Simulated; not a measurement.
# Simulated STM of W(111)

Wanted: filled- and empty-state images of W(111).

Program: an electronic-structure code. Level of theory: plane-wave DFT, r2SCAN, built-in PAW, in the first sound run; inputs show where later runs differ. Results are calculated unless marked as measured.

Most raw output is cut from this account.

## Step 1: The starting structure

The cell holds 10 atoms: 10 W. Its edges and angles: a = 4.469 Å, b = 4.469 Å, c = 25.210 Å, α = 90.0°, β = 90.0°, γ = 120.0°. Vacuum lies along c.

## Step 2: Relaxing the slab

The structure is relaxed first, because levels and dipoles at a surface follow the positions of the outer atoms.

The input, input.yaml:

```yaml
crystal:
  lattice:
    - [4.46891486, 0.0, 0.0]
    - [-2.23445743, 3.87019379, 0.0]
    - [0.0, 0.0, 25.2099208279]
  atoms:
    - { symbol: W, position: [0.0, 0.0, 0.3371688494] }
    - { symbol: W, position: [0.66666667, 0.33333333, 0.3733535496] }
    - { symbol: W, position: [0.33333333, 0.66666667, 0.4095382497] }
    - { symbol: W, position: [0.0, 0.0, 0.4457229498] }
    - { symbol: W, position: [0.66666667, 0.33333333, 0.4819076499] }
    - { symbol: W, position: [0.33333333, 0.66666667, 0.5180923501] }
    - { symbol: W, position: [0.0, 0.0, 0.5542770502] }
    - { symbol: W, position: [0.66666667, 0.33333333, 0.5904617503] }
    - { symbol: W, position: [0.33333333, 0.66666667, 0.6266464504] }
    - { symbol: W, position: [0.0, 0.0, 0.6628311506] }
kpoints:
  mp_grid: { grid: [7, 7, 1] }
hamiltonian:
  xc: r2scan
scf:
  occupations: { method: fermi_dirac, width: 0.1 }
  convergence: { dr2_threshold: 1.0e-08 }
efield:
  axis: 3
  dipole_correction: true
  ramp_position: 0.97
  ramp_width: 0.06
relax:
  f_tol: 0.015
  max_steps: 90
  constraints: [{ sites: [0, 1, 2] }]
output:
  write_potential: true
  write_density: true
  volumetric_format: npy
```

Launch:

```
$ dft run input.yaml --threads 4 --pin off --max-ram 6144MiB --backend cpu --events-out ev --progress --plain --runs-dir out
```

It took 1.8 min on 4 threads of Intel Xeon Platinum 8488C (Sapphire Rapids), shared host; peak memory 2 GiB.

Step by step:

```
step  energy less that of the first step (eV)  largest force component (eV/Å)
   1                                   0.0000                          2.5373
   2                                  -0.4355                          0.9769
   3                                  -0.5166                          0.2730
   4                                  -0.5349                          0.0691
   5                                  -0.5351                          0.0675
   6                                  -0.5353                          0.0329
   7                                  -0.5353                          0.0062
```

Forces are held to the 6 operations that the run works with; a distortion that breaks them can't arise in this run.

The atoms that moved most (Å):

```
atom     dx     dy      dz  length
 W10  0.000  0.000  -0.288   0.288
  W8  0.000  0.000   0.123   0.123
  W4  0.000  0.000  -0.096   0.096
  W9  0.000  0.000  -0.095   0.095
  W5  0.000  0.000  -0.060   0.060
  W7  0.000  0.000  -0.050   0.050
  W6  0.000  0.000   0.009   0.009
```

Numbers from this step:

```
energy at zero smearing        : -103964.1166 eV
work function, upper face      : 4.214 eV
work function, lower face      : 4.016 eV
dipole along the normal        : -0.01893 e·Å
step between the vacuum levels : 0.1980 eV
```

The relaxation took 7 steps and lowered the energy by 0.54 eV; the largest force on the free atoms ends at 0.0062 eV/Å.

The work function of the upper face is 4.21 eV.

## Step 3: Images and spectra

This step: plane-wave DFT, r2SCAN, built-in PAW; Tersoff-Hamann images.

In the Tersoff-Hamann model the current follows the density of the states between the Fermi level and the bias, at the tip's place. That density is a faint tail, so the mesh is dense, empty bands are added and converged tightly, and narrow windows give the spectrum.

The input, input.yaml:

```yaml
crystal:
  lattice:
    - [4.4689148565, 0.0, 0.0]
    - [-2.2344574282, 3.8701937931, 0.0]
    - [0.0, 0.0, 25.2099208279]
  atoms:
    - { symbol: W, position: [0.0, 0.0, 0.3371688494] }
    - { symbol: W, position: [0.6666666667, 0.3333333333, 0.3733535496] }
    - { symbol: W, position: [0.3333333333, 0.6666666667, 0.4095382497] }
    - { symbol: W, position: [0.0, 0.0, 0.4419096348] }
    - { symbol: W, position: [0.6666666667, 0.3333333333, 0.4795220555] }
    - { symbol: W, position: [0.3333333333, 0.6666666667, 0.5184499336] }
    - { symbol: W, position: [0.0, 0.0, 0.5522940238] }
    - { symbol: W, position: [0.6666666667, 0.3333333333, 0.5953445998] }
    - { symbol: W, position: [0.3333333333, 0.6666666667, 0.62287407] }
    - { symbol: W, position: [0.0, 0.0, 0.6513992225] }
kpoints:
  mp_grid: { grid: [18, 18, 1] }
hamiltonian:
  xc: r2scan
scf:
  occupations: { method: fermi_dirac, width: 0.05 }
  convergence: { dr2_threshold: 1.0e-09 }
  n_extra_bands: 22
efield:
  axis: 3
  dipole_correction: true
  ramp_position: 0.97
  ramp_width: 0.06
output:
  band_densities:
    - { e_range: [-0.3, 0] }
    - { e_range: [-1.0, 0] }
    - { e_range: [-2.0, 0] }
    - { e_range: [0, 0.3] }
    - { e_range: [0, 1.0] }
    - { e_range: [0, 2.0] }
    - { e_range: [-2.0, -1.8] }
    - { e_range: [-1.8, -1.6] }
    - { e_range: [-1.6, -1.4] }
    - { e_range: [-1.4, -1.2] }
    - { e_range: [-1.2, -1.0] }
    - { e_range: [-1.0, -0.8] }
    - { e_range: [-0.8, -0.6] }
    - { e_range: [-0.6, -0.4] }
    - { e_range: [-0.4, -0.2] }
    - { e_range: [-0.2, 0.0] }
    - { e_range: [0.0, 0.2] }
    - { e_range: [0.2, 0.4] }
    - { e_range: [0.4, 0.6] }
    - { e_range: [0.6, 0.8] }
    - { e_range: [0.8, 1.0] }
    - { e_range: [1.0, 1.2] }
    - { e_range: [1.2, 1.4] }
    - { e_range: [1.4, 1.6] }
    - { e_range: [1.6, 1.8] }
    - { e_range: [1.8, 2.0] }
  band_residual_tolerance: 0.0001
  dos: { projected: true, e_range: [-5, 4] }
  write_potential: true
  write_density: true
  volumetric_format: npy
```

Elapsed: 77 s, on 4 threads; peak memory 3.4 GiB.

This step gave:

```
energy at zero smearing        : -103964.1128 eV
work function, upper face      : 4.219 eV
work function, lower face      : 4.048 eV
dipole along the normal        : -0.01636 e·Å
decay constant at -0.3 V       : 1.149 Å⁻¹
decay constant at -1 V         : 1.142 Å⁻¹
decay constant at -2 V         : 1.173 Å⁻¹
decay constant at +0.3 V       : 1.105 Å⁻¹
decay constant at +1 V         : 1.058 Å⁻¹
decay constant at +2 V         : 1.008 Å⁻¹
step between the vacuum levels : 0.1711 eV
```

Tip height over the top atom over a1 and a2. Constant current at the density 7.219e-04 e/Å^3, sample bias +2 V.

Ten even steps from '_' (3.12 Å) to '@' (3.76 Å):
```
@@@@@@%%##**++==----==++**##%%@@@@@@
@@@@%%##**++==------==++**##%%@@@@@@
%%%%##****++==----==++****##%%%%@@@@
%%##****++==------==++****##%%%%%%%%
##**++++==--------==++++**##########
++++====----------====++++**********
====----------------======++++++++==
------------------------------------
------========--------::::::::::::--
--====++++++====----::..........::--
==++++****++++==--::..________..::--
++**********++==--::..______..::--==
############**++--::..____..::--++**
%%%%%%%%%%##**++--::..__..::--++**##
%%@@@@%%%%##**++--::....::--++**##%%
@@@@@@@@%%##**++--::::::--++**##%%@@
@@@@@@@@%%##**==--------==**##%%@@@@
@@@@@@%%%%##++==------==++##%%%%@@@@
```
Columns: a1 from 0 to 0.944; rows upwards: a2 from 0 to 0.944.

Tip height over the top atom over a1 and a2. Constant current at the density 3.987e-05 e/Å^3, sample bias -0.3 V.

Ten even steps from '_' (3.28 Å) to '@' (3.61 Å):
```
%%%%############################%%%%
######%%%%%%%%%%%%%%%%%%%%%%########
####%%%%%%%%%%@@@@%%%%%%%%%%########
####%%%%%%@@@@@@@@@@%%%%%%######**##
**##%%%%@@@@@@@@@@@@%%%%##**********
**##%%%%@@@@@@@@@@%%%%##**++++++++++
**##%%@@@@@@@@@@@@%%##**++========++
**##%%@@@@@@@@@@%%##**++==------==++
**##%%%%@@@@%%%%##**==--::::::::--==
**##%%%%%%%%%%##**==--::..__..::--==
**##%%%%%%%%##**++--::..____..::--++
**##%%%%%%##**++==::..______..::==++
**##%%%%##**++==--::________::--==++
##########**++==--::......::--==++**
##########**++==--::::::::--==++**##
##%%####****++====------====++****##
%%%%######**++++++====++++++**######
%%%%######******************######%%
```
Columns: a1 from 0 to 0.944; rows upwards: a2 from 0 to 0.944.

Tip height over the top atom over a1 and a2. Constant current at the density 1.552e-04 e/Å^3, sample bias -1 V.

Ten even steps from '_' (3.39 Å) to '@' (3.58 Å):
```
++++++************************++++++
++++****########%%########****++++++
++****####%%%%%%%%%%%%####****++++++
++**####%%@@@@@@@@@@%%####**++++++++
++**##%%@@@@@@@@@@@@%%##**++========
++**##%%@@@@@@@@@@%%##**++====--====
++**##%%@@@@@@@@%%##**++==--------==
++**%%%%@@@@@@%%%%**++==--::::::--==
++**##%%@@@@%%##**++==--::....::--==
++**##%%%%%%##**++==::..______..::==
++**########**++==--..________..--==
++**######**++==--::__________::--==
++********++==--::..________..::--==
++******++====--::..______..::--====
++++++++++==----::::....::::----==++
++++++++++====------::------====++++
++++++++++====================++++++
++++++++++++++++++++++++++++++++++++
```
Columns: a1 from 0 to 0.944; rows upwards: a2 from 0 to 0.944.

Tip height over the top atom over a1 and a2. Constant current at the density 2.054e-04 e/Å^3, sample bias -2 V.

Values in Å, 12 rows by 16 columns, each cell a mean:
```
3.54 3.53 3.53 3.52 3.52 3.52 3.51 3.51 3.51 3.51 3.52 3.52 3.52 3.53 3.53 3.54
3.53 3.53 3.53 3.53 3.53 3.53 3.53 3.54 3.53 3.53 3.53 3.53 3.53 3.53 3.53 3.53
3.51 3.52 3.53 3.54 3.54 3.55 3.55 3.55 3.54 3.54 3.53 3.52 3.51 3.51 3.50 3.51
3.50 3.51 3.53 3.54 3.55 3.56 3.56 3.55 3.54 3.53 3.51 3.50 3.49 3.48 3.48 3.49
3.49 3.51 3.53 3.54 3.55 3.55 3.55 3.54 3.52 3.50 3.48 3.46 3.45 3.45 3.46 3.47
3.49 3.51 3.53 3.54 3.55 3.54 3.53 3.52 3.49 3.47 3.45 3.43 3.42 3.43 3.44 3.46
3.49 3.51 3.53 3.54 3.53 3.52 3.51 3.48 3.46 3.43 3.41 3.40 3.40 3.42 3.44 3.46
3.50 3.52 3.53 3.53 3.52 3.51 3.49 3.46 3.43 3.41 3.40 3.39 3.40 3.42 3.44 3.47
3.51 3.52 3.53 3.52 3.51 3.49 3.47 3.44 3.42 3.40 3.40 3.40 3.42 3.44 3.46 3.49
3.52 3.53 3.53 3.52 3.50 3.48 3.46 3.44 3.42 3.42 3.42 3.43 3.44 3.46 3.48 3.50
3.53 3.54 3.53 3.52 3.50 3.49 3.47 3.46 3.45 3.45 3.45 3.46 3.48 3.49 3.51 3.53
3.54 3.54 3.53 3.52 3.51 3.50 3.49 3.48 3.48 3.48 3.49 3.49 3.50 3.52 3.53 3.54
```
Columns: a1 from 0 to 0.944; rows upwards: a2 from 0 to 0.944.

Density over a1 and a2. Constant height 3.5 Å over the top atom, sample bias -0.3 V.

Ten even steps from '0' (2.56 × 1e-5 e/Å³) to '9' (5.09 × 1e-5 e/Å³):
```
777666666666666777
777777777777777777
667778888887776666
667788999887766656
567889999887655555
567899999876544444
567899998765433334
567899987653222223
567888876532111123
567888765321000123
567777653210000123
567776542100000124
567765432100001234
667665432100012345
677665432111123456
777655432222234556
777665443333445667
777665555555556677
```
Columns: a1 from 0 to 0.944; rows upwards: a2 from 0 to 0.944.

Local density of states 4 A over the top atom against energy, zero at the Fermi level; values in e/(Å³ eV):

```
energy (eV)  mean over the cell  over W (atom 10)
      -1.90              1.0e-5            1.7e-5
      -1.70              8.3e-6            9.5e-6
      -1.50              1.6e-5            1.9e-5
      -1.30              1.8e-5            2.2e-5
      -1.10              1.7e-5            2.1e-5
      -0.90              1.6e-5            1.5e-5
      -0.70              2.0e-5            1.9e-5
      -0.50              1.0e-4            9.8e-5
      -0.30              6.6e-5            6.5e-5
      -0.10              4.2e-5            4.4e-5
       0.10              4.3e-5            4.4e-5
       0.30              8.7e-5            7.9e-5
       0.50              3.2e-5            4.7e-5
       0.70              3.5e-5            5.3e-5
       0.90              6.2e-5            8.0e-5
       1.10              4.5e-4            7.1e-4
       1.30              1.9e-4            3.6e-4
       1.50              9.1e-5            1.9e-4
       1.70              1.4e-4            3.0e-4
       1.90              1.8e-4            2.6e-4
```

States from -1 to 0 eV. Table of planar mean of the window's density by height over the top atom:

```
height over the top atom (Å)  planar mean of the window's density (e/Å³)
                        1.50                                     0.00997
                        1.75                                     0.00631
                        2.00                                     0.00388
                        2.25                                     0.00234
                        2.50                                     0.00139
                        2.75                                      8.2e-4
                        3.00                                      4.7e-4
                        3.25                                      2.7e-4
                        3.50                                      1.6e-4
                        3.75                                      8.8e-5
                        4.00                                      5.0e-5
                        4.25                                      2.8e-5
                        4.50                                      1.6e-5
                        4.75                                      8.8e-6
                        5.00                                      4.9e-6
                        5.25                                      2.8e-6
                        5.50                                      1.5e-6
                        5.75                                      8.6e-7
                        6.00                                      4.8e-7
                        6.25                                      2.7e-7
                        6.50                                      1.5e-7
                        6.75                                      8.3e-8
                        7.00                                      4.6e-8
```

Projected DOS per atom over height of the atomic layer and energy from the Fermi level. Layers: W W W W W W W W W W from below.

Ten even steps from '0' (0.17 states/eV) to '9' (2.21 states/eV), each cell a mean:
```
4968766574
3442484233
2234355433
7348445536
9344234527
9553432547
6232331427
1210210110
2130200212
5331101323
6221102334
5100000022
8312112136
8644433355
7655544579
4543443645
4632683253
4688687664
0123324222
2233112222
1233223443
1446435442
```
Columns: height of the atomic layer (Å) from 8.5 to 16.4 (not evenly spaced); rows upwards: energy from the Fermi level (eV) from -4.97 to 3.64.

Band density in the ca plane at fractional y = 0.000, with atoms of W within 0.2 Å of it.

Values in Å⁻³, 7 rows by 16 columns, each cell a mean:
```
0.001 0.007 0.040 0.059 0.017 0.015 0.012 0.005 0.014 0.008 0.027 0.036 0.012 0.001 0.000 0.000
0.001 0.005 0.018 0.025 0.007 0.009 0.007 0.006 0.008 0.004 0.012 0.017 0.005 0.001 0.000 0.000
0.001 0.003 0.011 0.015 0.009 0.007 0.005 0.008 0.004 0.005 0.010 0.008 0.003 0.001 0.000 0.000
0.001 0.003 0.010 0.014 0.012 0.007 0.006 0.011 0.003 0.006 0.010 0.007 0.003 0.001 0.000 0.000
0.001 0.004 0.012 0.016 0.008 0.007 0.005 0.007 0.004 0.005 0.010 0.009 0.004 0.001 0.000 0.000
0.001 0.005 0.023 0.034 0.008 0.011 0.008 0.006 0.011 0.005 0.015 0.024 0.007 0.001 0.000 0.000
0.001 0.007 0.045 0.063 0.023 0.017 0.012 0.004 0.013 0.010 0.031 0.034 0.014 0.001 0.000 0.000
```
Columns run along c (16.0 Å, from fractional 0.22 to 0.85 of the cell), rows up along a (4.5 Å). Atoms in or near the plane, at fractional coordinates: W at (0.34, 0.00), W at (0.44, 0.00), W at (0.55, 0.00), W at (0.65, 0.00).

Band density in the ca plane at fractional y = 0.000, with atoms of W within 0.2 Å of it.

Ten steps, logarithmic in the rise over the least value, from '0' (0.00 Å⁻³) to '9' (0.22 Å⁻³), each cell a mean:
```
01235689999865666654446676567888875421000000
01134578998654567654456776456788765321000000
00123567887544555544455665445677654321000000
00123456676544454444544444445666554321000000
00123455666555544445554334455666544321000000
00123445566655544456654334556665543221000000
00123445666655544455554334556666543321000000
00123455666554444445554444455666554321000000
00123456776544455444555554445676654321000000
01124567897654566544455665446788754321000000
01234688999765567654446776457898865421000000
01235799899975676654446677568888875421000000
```
Columns run along c (16.0 Å, from fractional 0.22 to 0.85 of the cell), rows up along a (4.5 Å). Atoms in or near the plane, at fractional coordinates: W at (0.34, 0.00), W at (0.44, 0.00), W at (0.55, 0.00), W at (0.65, 0.00).

Band density in the ca plane at fractional y = 0.000, with atoms of W within 0.2 Å of it.

Values in Å⁻³, 7 rows by 16 columns, each cell a mean:
```
0.00 0.03 0.26 0.38 0.18 0.16 0.15 0.07 0.18 0.15 0.24 0.30 0.09 0.01 0.00 0.00
0.00 0.01 0.09 0.22 0.07 0.08 0.08 0.06 0.10 0.06 0.11 0.15 0.03 0.00 0.00 0.00
0.00 0.01 0.05 0.10 0.08 0.05 0.06 0.07 0.05 0.05 0.09 0.07 0.02 0.00 0.00 0.00
0.00 0.01 0.04 0.08 0.10 0.05 0.05 0.08 0.04 0.06 0.10 0.06 0.02 0.00 0.00 0.00
0.00 0.01 0.05 0.12 0.07 0.06 0.06 0.06 0.06 0.05 0.09 0.09 0.02 0.00 0.00 0.00
0.00 0.02 0.13 0.29 0.09 0.11 0.10 0.06 0.12 0.07 0.13 0.21 0.04 0.01 0.00 0.00
0.00 0.03 0.33 0.38 0.23 0.17 0.17 0.08 0.19 0.18 0.29 0.31 0.12 0.01 0.00 0.00
```
Columns run along c (16.0 Å, from fractional 0.22 to 0.85 of the cell), rows up along a (4.5 Å). Atoms in or near the plane, at fractional coordinates: W at (0.34, 0.00), W at (0.44, 0.00), W at (0.55, 0.00), W at (0.65, 0.00).

By hand: a state at energy E under a flat barrier decays with κ = 0.512 √(barrier in eV) Å⁻¹. For the window at +0.3 V the mean barrier is 4.22 − (+0.15) = 4.07 eV, so κ = 1.03 Å⁻¹ for states at the zone centre; the fit gives 1.10 Å⁻¹. It is larger, as for states with momentum along the surface, which decay faster.

Over the biases and setpoints the corrugation runs from 0.17 to 0.64 Å.

## Step 4: Varying the input

A run with a changed input: it repeats the earlier run that gave the images with kpoints.mp_grid.grid from [18, 18, 1] to [4, 4, 1]; its output block differs too.

input.yaml, the sections that differ from step 3:

```yaml
kpoints:
  mp_grid: { grid: [4, 4, 1] }
output:
  band_densities: [{ e_range: [-1.0, 0] }, { e_range: [0, 1.0] }]
  write_potential: true
  write_density: true
  volumetric_format: npy
# crystal, hamiltonian, scf, efield: as in step 3
```

Elapsed: 11 s, on 4 threads; peak memory 1.8 GiB.

```
                                    quantity  this run  earlier run  difference
              work function, upper face (eV)     4.171        4.219      -0.047
              work function, lower face (eV)     3.932        4.048       -0.12
               dipole along the normal (e·Å)  -0.02285     -0.01636     -0.0065
                decay constant at -1 V (Å⁻¹)     1.162        1.142       0.021
corrugation at -1 V, setpoint from 3.5 Å (Å)    0.2178       0.1915       0.026
                decay constant at +1 V (Å⁻¹)     1.024        1.058      -0.034
corrugation at +1 V, setpoint from 3.5 Å (Å)    0.2718       0.3419      -0.070
```

What moves beyond 0.01 in its unit (for the dipole 0.5 % and 5e-5 e·Å, for corrugations under 0.1 Å a tenth of their size): dipole along the normal (-0.0065 e·Å), work function, lower face (-0.115 eV), corrugation at +1 V, setpoint from 3.5 Å (-0.0701 Å), work function, upper face (-0.0474 eV) and decay constant at +1 V (-0.0336 Å⁻¹), among others.

The change shows in the results, which are not taken further.

(Part 1 of 2 ends here.)

[Logs are printed without paths, hosts, clocks, repeated set-up lines and the standing remarks that a program may print on its own settings, such as how far it seeks lower states.]

[Hosts, paths, dates, database ids (printed as entryN), source tags and the programs' standing remarks are cut or masked in the printed files.]
